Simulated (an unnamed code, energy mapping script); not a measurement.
# NaFeO2 in the alpha-NaFeO2 structure: energy mapping under PBEsol+U (3.6 eV, AMF), part 2 of 2

How strongly do the moments of NaFeO2 in the alpha-NaFeO2 structure couple under PBEsol+U (3.6 eV, AMF)? The plan is to run several orders and fit a Heisenberg model.

PBEsol with U = 3.6 eV on Fe d, around mean field, ortho-atomic projectors, double counting around the mean field, standard search for lower states; plane waves, U on orthogonalised atomic orbitals unless named otherwise, collinear spin, no spin–orbit coupling.

So far. Step 2 (Parallel start in cell A (8 atoms)): The run ends antiferromagnetic, not as typed: a moment turned or collapsed in the SCF or in the program's search for a lower state. Step 3 (Order 2: parallel, cell B of 12 atoms): The run ends ferrimagnetic, not as typed: a moment turned or collapsed in the SCF or in the program's search for a lower state.

In doubt: warnings of the run leave room for a lower electronic state, so energies may not be the lowest and differences between runs may mislead.

**4. Order 3: parallel, cell C of 8 atoms**

The parallel order again, as the reference for this cell.

The input, input.yaml:

```yaml
crystal:
  lattice:
    - [1.52650562, -2.643985292, -8.332e-06]
    - [3.05301124, 0.0, 0.0]
    - [1.52650562, -0.881362272, 10.739857166]
  atoms:
    - { symbol: Na, position: [0.0, 0.0, 0.0] }
    - { symbol: Na, position: [0.5, 0.5, 0.5] }
    - { symbol: Fe, position: [0.75, 0.75, 0.75], spin: 4.0 }
    - { symbol: Fe, position: [0.25, 0.25, 0.25], spin: 4.0 }
    - { symbol: O, position: [0.88248858, 0.88248858, 0.352534259] }
    - { symbol: O, position: [0.38248858, 0.38248858, 0.852534258] }
    - { symbol: O, position: [0.61751142, 0.61751142, 0.147465742] }
    - { symbol: O, position: [0.117511419, 0.117511419, 0.647465742] }
magnetization:
  spin_polarized: true
kpoints:
  mp_grid: { grid: [10, 10, 10] }
hamiltonian:
  xc: pbesol
  hubbard:
    sites: [{ species: Fe, l: d, u_eff: 3.6 }]
    double_counting: amf
    projectors: ortho-atomic
scf:
  occupations: { method: fermi_dirac, width: 0.05 }
  lower_state_search: standard
output:
  eigenvalues: true
```

Launch:

```
> dft run input.yaml --threads 4 --pin off --max-ram 8192MiB --backend cpu --events-out ev --progress --plain --runs-dir out
```

Numbers of over 12 decimals in the logs are rounded to 6 here.

Output:

```text
[...]
k-point 1 ↑: bands = [... 33 lower, 7.0019, 7.0019, 7.0664, 7.0664, 10.4568, 10.7018, 10.7018, 10.9401, ... 9 higher]
  k-point 2 ↑: bands = [... 33 lower, 7.0072, 7.0072, 7.0618, 7.0618, 10.4576, 10.7023, 10.7023, 10.9398, ... 9 higher]
  k-point 115 ↓: bands = [... 33 lower, 7.2496, 7.4734, 7.5906, 7.6595, 10.2514, 10.3690, 10.4463, 10.4603, ... 9 higher]
Occupation matrices written to <dir>
[key lines of the parts left out:]
SCF converged after 2 iterations
Magnetization: 0.0000 μB (37.0000 up, 37.0000 down)
Free energy (F): -14096.664134 eV
Fermi energy:    8.903229 eV
```

The job ended after 7.2 min (4 threads of Arm Neoverse V1, shared host; peak memory 5.9 GiB; 28 min of CPU time).

The run ends antiferromagnetic, not as typed: a moment turned or collapsed in the SCF or in the program's search for a lower state.

**5. Run 4 (parallel; cell D, 8 atoms)**

The parallel order again, as the reference for this cell.

This run holds the same structure in another cell (b 3.053 → 5.288 Å, c 10.884 → 5.652 Å, α 81.9 → 99.0°, β 81.9 → 105.7°, γ 60.0 → 90.0°).

input.yaml, the sections that differ from step 4:

```yaml
crystal:
  lattice:
    - [-3.05301124, 0.0, 0.0]
    - [0.0, 5.287970584, 1.6664e-05]
    - [1.52650562, -0.88131151, -5.369932749]
  atoms:
    - { symbol: Na, position: [0.0, 0.0, 0.0] }
    - { symbol: Na, position: [0.5, 0.5, 0.0] }
    - { symbol: Fe, position: [0.25, 0.75, 0.5], spin: 4.0 }
    - { symbol: Fe, position: [0.75, 0.25, 0.5], spin: 4.0 }
    - { symbol: O, position: [0.647465741, 0.88248858, 0.294931483] }
    - { symbol: O, position: [0.147465742, 0.38248858, 0.294931483] }
    - { symbol: O, position: [0.852534258, 0.61751142, 0.705068517] }
    - { symbol: O, position: [0.352534258, 0.117511419, 0.705068517] }
kpoints:
  mp_grid: { grid: [9, 5, 9] }
# magnetization, hamiltonian, scf, output: as in step 4
```

Output:

```text
[...]
Crystal: 8 atoms, lattice volume = 86.693 Å³
Basis set: ecut = 420 eV, 1695 PW (Γ)
Bands: 50, of which v1, the nominal top of the filled ones, is band 37 counted from 1 (36 counted from 0)
Symmetry: 8 space group operations
[...]
k-points: 115 of 405
[...]
Starting moments: Σ|m| = 8 μB on 2 of 8 sites
[...]
k-point 1 ↑: bands = [... 33 lower, 7.0568, 7.0657, 7.2998, 7.3095, 10.2060, 10.6229, 10.6391, 10.7984, ... 9 higher]
  k-point 2 ↑: bands = [... 33 lower, 7.0369, 7.0457, 7.2906, 7.3014, 10.2237, 10.6343, 10.6440, 10.8103, ... 9 higher]
  k-point 114 ↓: bands = [... 33 lower, 6.9627, 7.2163, 7.3105, 7.4319, 10.1508, 10.5129, 10.6329, 10.7298, ... 9 higher]
Occupation matrices written to <dir>
[key lines of the parts left out:]
SCF converged after 2 iterations
Magnetization: 0.0000 μB (37.0000 up, 37.0000 down)
Free energy (F): -14096.651060 eV
Fermi energy:    8.886829 eV
```

Run time: 4.9 min. Hardware: 4 threads; peak memory 4.4 GiB.

The run ends antiferromagnetic, not as typed: a moment turned or collapsed in the SCF or in the program's search for a lower state.

**6. Run 5 (parallel; cell E, 12 atoms)**

The parallel order again, as the reference for this cell.

input.yaml, the sections that differ from step 5:

```yaml
crystal:
  lattice:
    - [1.52650562, -2.643985292, -8.332e-06]
    - [-1.52650562, -0.88131151, -5.369932749]
    - [6.10602248, 5.287970584, 1.6664e-05]
  atoms:
    - { symbol: Na, position: [0.0, 0.0, 0.0] }
    - { symbol: Na, position: [0.666666667, 0.0, 0.333333333] }
    - { symbol: Na, position: [0.333333333, 0.0, 0.666666667] }
    - { symbol: Fe, position: [0.833333333, 0.5, 0.666666667], spin: 4.0 }
    - { symbol: Fe, position: [0.5, 0.5, 0.0], spin: 4.0 }
    - { symbol: Fe, position: [0.166666667, 0.5, 0.333333333], spin: 4.0 }
    - { symbol: O, position: [0.921659054, 0.294931483, 0.843318107] }
    - { symbol: O, position: [0.58832572, 0.294931483, 0.176651441] }
    - { symbol: O, position: [0.254992387, 0.294931483, 0.509984774] }
    - { symbol: O, position: [0.745007613, 0.705068517, 0.490015226] }
    - { symbol: O, position: [0.41167428, 0.705068517, 0.823348559] }
    - { symbol: O, position: [0.078340946, 0.705068517, 0.156681893] }
# magnetization, kpoints, hamiltonian, scf, output: as in step 5
```

Output:

```text
Engine: dft, aarch64-unknown-linux-gnu
Pseudopotentials: kind: paw
Pseudopotential: Na, paw, valence charge 9, recommended cutoff 420 eV (normal), Na.paw
Pseudopotential: Fe, paw, valence charge 16, recommended cutoff 420 eV (normal), Fe.paw
Pseudopotential: O, paw, valence charge 6, recommended cutoff 420 eV (normal), O.paw
Functional definition: PBEsol
  exchange = pbesol_x
  correlation = pbesol_c
Crystal: 12 atoms, lattice volume = 130.040 Å³
Basis set: ecut = 420 eV, 2553 PW (Γ)
[...]
SCF 3 converged in 8 iterations: F = -21144.983256 eV  dr2 = 2.07e-8
[...]
spin=Collinear: Resta preconditioning applied to the charge; magnetization (m = ρ↑ − ρ↓) channel mixes plain (no charge-response kernel on spin).
[...]
SCF 4 converged in 2 iterations: F = -21144.983256 eV  dr2 = 4.28e-9
Symmetry: 2 space group operations
k-points: 203 of 405
[...]
spin=Collinear: Resta preconditioning applied to the charge; magnetization (m = ρ↑ − ρ↓) channel mixes plain (no charge-response kernel on spin).
[...]
SCF 5 converged in 2 iterations: F = -21144.983256 eV  dr2 = 4.75e-8
k-points: 115 of 405 (time reversal used)
```

Run time: 10 min. Hardware: 4 threads; peak memory 6 GiB.

The run was stopped unfinished when the time set aside for it ran out, so what it printed is not taken as a result.

**7. Mapping onto a Heisenberg model**

Each energy difference is a sum of couplings weighted by the pairs that the order reverses. A few near shells are fitted to the differences by least squares. Energies are those extrapolated to zero occupation width, not the free energies F.

The orders that converged (zero: parallel moments in the same cell):

```csv
order,atoms,energy (meV a magnetic atom),moments (μB),moments kept as typed
parallel in cell A (typed; ended antiferromagnetic),8,-,0.86,no
parallel in cell B (typed; ended ferrimagnetic),12,-,0.86,no
parallel in cell C (typed; ended antiferromagnetic),8,-,0.86,no
parallel in cell D (typed; ended antiferromagnetic),8,-,0.86,no
```

No pair of orders in one cell converged with its signs kept, so no coupling can be fitted.

**8. Results**

| Quantity | Value |
| --- | --- |
| couplings | not obtained |

Only parallel starts were run, since none kept its moments as typed; they end antiferromagnetic and ferrimagnetic.

1 further run of the session is left out of this account and of its counts and ranges: runs hit by known faults of a program or its files, repeats, responses too ill-conditioned to give a U, cells squeezed past sense, harmless faults, or fits whose shells could not be counted again from the structure.

[Logs and program files are shortened in this print: banners, set-up blocks, solver, clock and traceback lines can be left out without a mark of their own.]

[Logs are printed without paths, hosts, clocks, repeated set-up lines and the standing remarks that a program may print on its own settings, such as how far it seeks lower states.]

[Hosts, paths, dates, database ids (printed as entryN), source tags and the programs' standing remarks are cut or masked in the printed files.]

[Where a cell is said to come from a database of computed structures, the database is the Materials Project.]
